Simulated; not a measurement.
**W2CO2 monolayer: a soft mode frozen in**

Which phase does W2CO2 monolayer fall into along its unstable mode, and how much energy does it gain?

Main program and level: unnamed code; DFT PBE, scalar-relativistic, plane waves, PAW.

Most raw output is cut from this account.

### Step 1. The starting structure

The cell holds 5 atoms: 1 C, 2 W and 2 O. Cell: a = 3.113 Å, b = 3.113 Å, c = 32.600 Å, α = 90.0°, β = 90.0°, γ = 120.0°. Vacuum lies along c.

### Step 2. Phonons on a q mesh

The cell comes from relaxations at this level that are not shown. Stability and thermal properties need the whole zone. Linear response on a 4×4×1 q mesh gives force constants as far as a supercell of that size would.

Input file input.yaml:

```yaml
crystal:
  lattice:
    - [3.112564471, 0.0, 0.0]
    - [-1.5562822355, 2.6955599028, 0.0]
    - [0.0, 0.0, 32.6]
  atoms:
    - { symbol: C, position: [0.0, 0.0, 0.3067484663] }
    - { symbol: W, position: [0.3333333333, 0.6666666667, 0.3406255946] }
    - { symbol: W, position: [0.6666666667, 0.3333333333, 0.2728713379] }
    - { symbol: O, position: [0.6666666667, 0.3333333333, 0.3754018262] }
    - { symbol: O, position: [0.3333333333, 0.6666666667, 0.2380951064] }
  periodic: [true, true, false]
kpoints:
  mp_grid: { grid: [20, 20, 1] }
hamiltonian:
  xc: pbe
scf:
  occupations: { method: methfessel_paxton, width: 0.15 }
output:
  eigenvalues: true
phonons:
  method: dfpt
  qmesh: [4, 4, 1]
  temperatures: { t_max: 1000, t_step: 50 }
  qpath:
    path:
      - [0.0, 0.0, 0.0]
      - [0.5, 0.0, 0.0]
      - [0.33333333, 0.33333333, 0.0]
      - [0.0, 0.0, 0.0]
    npoints: 10
```

Run with:

```console
$ dft run input.yaml --threads 8 --pin off --max-ram 14336MiB --backend cpu --events-out ev --progress --plain --runs-dir out
```

It took 15 min on 8 threads of Arm Neoverse V2, shared host; peak memory 5.7 GiB; 1.9 h of CPU time.

This step gave:

```yaml
gap_on_the_k_mesh: 0 eV
sum_rule_residual_before_enforcement: 3.14e-5 eV/Å²
lowest_frequency_on_the_path: -132.8 cm⁻¹
point_group: -3m
highest_frequency_on_the_path_or_at_a_solved_wavevector: 787.6 cm⁻¹
area_per_atom: 1.678 Å²
highest_optical_mode_at_the_zone_centre_no_lo_to_term: 777.4 cm⁻¹
lowest_optical_zone_centre_mode: 129.3 cm⁻¹
lowest_mode_on_the_q_mesh_acoustic_modes_at_gamma_apart: -131.8 cm⁻¹
```

Frequencies (cm⁻¹) solved at each irreducible wavevector; negative means imaginary. Frequencies by wavevector, by row:

```
q in reciprocal lattice units  star  mode 1  mode 2  mode 3  mode 4  mode 13  mode 14  mode 15
                        0 0 0     1       0       0       0   129.3      636    777.4    777.4
                     0 0.25 0     6   -65.1   -52.5    66.7   104.6    645.5    778.3    781.1
                     0 -0.5 0     3   -89.6   -81.5    91.5   118.2    647.6    762.8    770.1
                  0.25 0.25 0     6  -131.8   -48.2    60.9   113.7    639.7    766.4      787
```

Interpolated from a 4×4×1 q mesh. The phonon branches at the labelled points (cm⁻¹):

```
  point  branch 1  branch 2  branch 3  branch 4  branch 12  branch 13  branch 14  branch 15
      Γ         0         0         0       129        533        636        777        777
halfway       -65       -52        67       105        504        645        778        781
      M       -90       -82        92       118        477        648        763        770
halfway      -107       -84        72       122        470        641        767        779
      K       -80       -80       -69       136        465        634        778        778
halfway      -110        49        52       101        490        645        774        786
      Γ         0         0         0       129        533        636        777        777
```

Symmetry leaves 4 wavevectors to solve. The lowest mode among them, the acoustic zeros apart, lies at q = (0.25, 0.25, 0) and is imaginary, 131.8i cm⁻¹, so the energy falls along it.

### Step 3. The mode frozen in, largest atomic shift 0 Å

The mode followed lies at q = (0, -0.5, 0) with frequency 89.6i cm⁻¹, one of the unstable modes though not the softest. At small amplitude the distorted cell has space group no. 11 by a symmetry search on the positions. The undistorted cell that holds it gives the zero of energy on the same k mesh.

System of this step: W2CO2 monolayer. The cell holds 10 atoms: 2 C, 4 W and 4 O. Cell: a = 3.113 Å, b = 5.391 Å, c = 32.600 Å, α = 90.0°, β = 90.0°, γ = 90.0°. It derives from W2CO2. Vacuum lies along c.

Input file input.yaml:

```yaml
crystal:
  lattice:
    - [3.112564471, 0.0, 0.0]
    - [0.0, 5.3911198055, 0.0]
    - [0.0, 0.0, 32.6]
  atoms:
    - { symbol: C, position: [0.0, 0.0, 0.3067484663] }
    - { symbol: C, position: [0.5, 0.5, 0.3067484663] }
    - { symbol: W, position: [0.0, 0.3333333333, 0.3406255946] }
    - { symbol: W, position: [0.5, 0.8333333333, 0.3406255946] }
    - { symbol: W, position: [0.5, 0.1666666667, 0.2728713379] }
    - { symbol: W, position: [0.0, 0.6666666667, 0.2728713379] }
    - { symbol: O, position: [0.5, 0.1666666667, 0.3754018262] }
    - { symbol: O, position: [0.0, 0.6666666667, 0.3754018262] }
    - { symbol: O, position: [0.0, 0.3333333333, 0.2380951064] }
    - { symbol: O, position: [0.5, 0.8333333333, 0.2380951064] }
  periodic: [true, true, false]
kpoints:
  mp_grid: { grid: [12, 8, 1] }
hamiltonian:
  xc: pbe
scf:
  occupations: { method: methfessel_paxton, width: 0.15 }
output:
  forces: true
  stress: true
  eigenvalues: true
```

The job ended after 8.9 s (8 threads; peak memory 2.1 GiB).

Numbers from this step:

* energy from the undistorted cell: 0 meV/atom

### Step 4. The mode frozen in, largest atomic shift 0.14 Å

The atoms are moved along the unstable eigenvector, the largest shift by 0.14 Å, with the cell fixed.

Input file input.yaml:

```yaml
crystal:
  lattice:
    - [3.112564471, 0.0, 0.0]
    - [0.0, 5.3911198055, 0.0]
    - [0.0, 0.0, 32.6]
  atoms:
    - { symbol: C, position: [0.0, 0.0065859764, 0.3109025404] }
    - { symbol: C, position: [0.5, 0.4934140236, 0.3025943922] }
    - { symbol: W, position: [0.0, 0.3513185985, 0.3405207059] }
    - { symbol: W, position: [0.5, 0.8153480681, 0.3407304834] }
    - { symbol: W, position: [0.5, 0.1486814015, 0.2729762267] }
    - { symbol: W, position: [0.0, 0.6846519319, 0.2727664491] }
    - { symbol: O, position: [0.5, 0.1702503613, 0.3728436402] }
    - { symbol: O, position: [0.0, 0.6630829721, 0.3779600121] }
    - { symbol: O, position: [0.0, 0.3297496387, 0.2406532923] }
    - { symbol: O, position: [0.5, 0.8369170279, 0.2355369204] }
  periodic: [true, true, false]
kpoints:
  mp_grid: { grid: [12, 8, 1] }
hamiltonian:
  xc: pbe
scf:
  occupations: { method: methfessel_paxton, width: 0.15 }
output:
  forces: true
  stress: true
  eigenvalues: true
```

The job ended after 8.7 s (8 threads; peak memory 2.1 GiB).

Numbers from this step:

```yaml
energy_from_the_undistorted_cell: -3.503 meV/atom
```

The energy, extrapolated to zero smearing, is -3.50 meV/atom against the undistorted cell.

### Step 5. Energy along the mode, all amplitudes (two of the runs are shown above)

An imaginary frequency means negative curvature, so the energy should fall and then rise again as anharmonic terms take over.

Numbers from this step:

| Property | Result |
| --- | --- |
| depth at the lowest point sampled | 3.503 meV/atom |
| largest atomic shift at that point | 0.14 Å |

Table of energy from the parent by largest atomic shift:

```
largest atomic shift (Å)  energy from the parent (meV/atom)
                  0.0000                                  0
                  0.0400                             -0.858
                  0.0800                              -2.73
                  0.1400                              -3.50
                  0.2200                               14.2
```

Displacement at unit largest shift by atom:

```
atom  x (Å)   y (Å)   z (Å)   size
  C1  0.000   0.254   0.967  1.000
  C2  0.000  -0.254  -0.967  1.000
  W3  0.000   0.693  -0.024  0.693
  W4  0.000  -0.693   0.024  0.693
  W5  0.000  -0.693   0.024  0.693
  W6  0.000   0.693  -0.024  0.693
  O7  0.000   0.138  -0.596  0.612
  O8  0.000  -0.138   0.596  0.612
  O9  0.000  -0.138   0.596  0.612
 O10  0.000   0.138  -0.596  0.612
```

The lowest of the steps tried is at 0.14 Å, 3.50 meV/atom below the parent; the bottom of the well need not coincide with a step.

### Step 6. Relaxing from the distorted cell

Starting from the lowest point found, all atoms and the cell are let go, so that strain and other modes of the same symmetry can join in.

Changes to input.yaml since step 4:

```diff
@@ -27 +27,6 @@
   eigenvalues: true
+relax:
+  adjacent_minimum: "off"
+  f_tol: 0.002
+  max_steps: 120
+  cell: { stress_2d_tol: 0.005 }
```

The job ended after 5 min (8 threads; peak memory 2 GiB; 38 min of CPU time).

The steps of the relaxation (22 of 31):

```
step  energy less that of the first step (eV)  largest force component (eV/Å)  volume (Å³)
   1                                   0.0000                          0.6009       547.03
   2                                  -0.0016                          0.4790       533.30
   4                                  -0.0566                          0.0835       538.84
   5                                  -0.0591                          0.1656       537.81
   7                                  -0.0651                          0.0295       535.69
   8                                  -0.0670                          0.0234       534.21
  10                                  -0.0694                          0.0706       532.34
  11                                  -0.0922                          0.1335       522.13
  12                                  -0.1119                          0.6349       507.13
  14                                  -0.1556                          0.6613       505.53
  15                                  -0.1241                          1.1159       506.74
  17                                  -0.2252                          0.1712       506.00
  18                                  -0.2303                          0.0291       506.24
  20                                  -0.2309                          0.0149       506.47
  21                                  -0.2309                          0.0093       506.55
  22                                  -0.2309                          0.0037       506.53
 24*                                  -0.2108                          0.0019       506.53
  25                                  -0.2115                          0.0138       505.74
  27                                  -0.2115                          0.0024       505.89
  28                                  -0.2115                          0.0005       505.88
  30                                  -0.2109                          0.0003       505.86
 31*                                  -0.2109                          0.0003       505.86
```

Relaxation steps marked * repeat the geometry before them on a plane-wave basis chosen anew for their cell, so energy and pressure can jump there. Other such steps can lie between the rows shown. Relaxation steps 2, 9, 15 were tried and not accepted.

Forces are held to the 4 operations that the run works with; a distortion that breaks them can't arise in this run.

```
cell as run  before  after  change
      a (Å)   3.113  3.008  -3.4 %
      b (Å)   5.391  5.159  -4.3 %
```

The atoms that moved most (Å, along periodic axes as changes of fractional coordinates times the final cell, across vacuum about the mean position):

```
atom     dx      dy      dz  length
 O10  0.000  -0.214  -0.327   0.390
  O8  0.000   0.214   0.327   0.390
  W4  0.000  -0.007   0.249   0.249
  W6  0.000   0.007  -0.249   0.249
  W3  0.000   0.198   0.140   0.243
  W5  0.000  -0.198  -0.140   0.243
  O9  0.000  -0.081  -0.096   0.126
  O7  0.000   0.081   0.096   0.126
```

Final coordinates:

```xyz
10
Lattice="3.0079 0.0000 0.0000 0.0000 5.1588 0.0000 0.0000 0.0000 32.6000" Properties=species:S:1:pos:R:3
C     0.0000    0.0277   10.1350
C     1.5040    2.5517    9.8650
W     0.0000    2.0107   11.2413
W     1.5040    4.1991   11.3566
W     1.5040    0.5687    8.7587
W     0.0000    3.5391    8.6434
O     1.5040    0.9592   12.2511
O     0.0000    3.6343   12.6481
O     0.0000    1.6202    7.7489
O     1.5040    4.1039    7.3519
```

This step gave:

```yaml
area_per_atom: 1.552 Å²
```

The distorted start has space group P2_1/m; the relaxation ends in P2_1/m.

### Step 7. Results

| Item | Value |
| --- | --- |
| unstable mode of the parent | q = (0, -0.5, 0), 90i cm⁻¹ |
| depth at the lowest point sampled | 3.50 meV/atom |
| largest atomic shift at that point | 0.14 Å |
| space group reached (within 0.01 Å) | P2_1/m |
| energy gained over the parent (first relaxation, on the mesh of the frozen mode) | 24.5 meV/atom |
| area per atom, phase reached | 1.55 Å² |

In words: Along this mode the structure falls into P2_1/m, 24.5 meV/atom below the parent. At the parent's cell the well is 3.503 meV/atom deep on the steps tried, with its lowest point at a shift of 0.14 Å. Relaxing atoms and cell changes the gain by +21.00 meV/atom against the lowest step (energies at zero smearing). Most of the total comes from this relaxation. The modes of the phase reached were not computed on this path. Of the 2 patterns followed to their end from this parent, this one reaches the lowest energy. Each path keeps the symmetry of its pattern, so a lower phase may lie along a pattern not tried. With no gap, or one that is small against the smearing, the frequencies hang on the k mesh and the smearing, most of all near Kohn anomalies. In a sheet or slab the interpolated bending branch near Γ is rough, since the rotational sum rule isn't imposed. Spin-orbit coupling is left out, which can matter for the heavy elements here. The starting cell was built on a prototype and not taken from a measurement.

[Logs are printed without paths, hosts, clocks, repeated set-up lines and the standing remarks that a program may print on its own settings, such as how far it seeks lower states.]

[Hosts, paths, dates, database ids (printed as entryN), source tags and the programs' standing remarks are cut or masked in the printed files.]
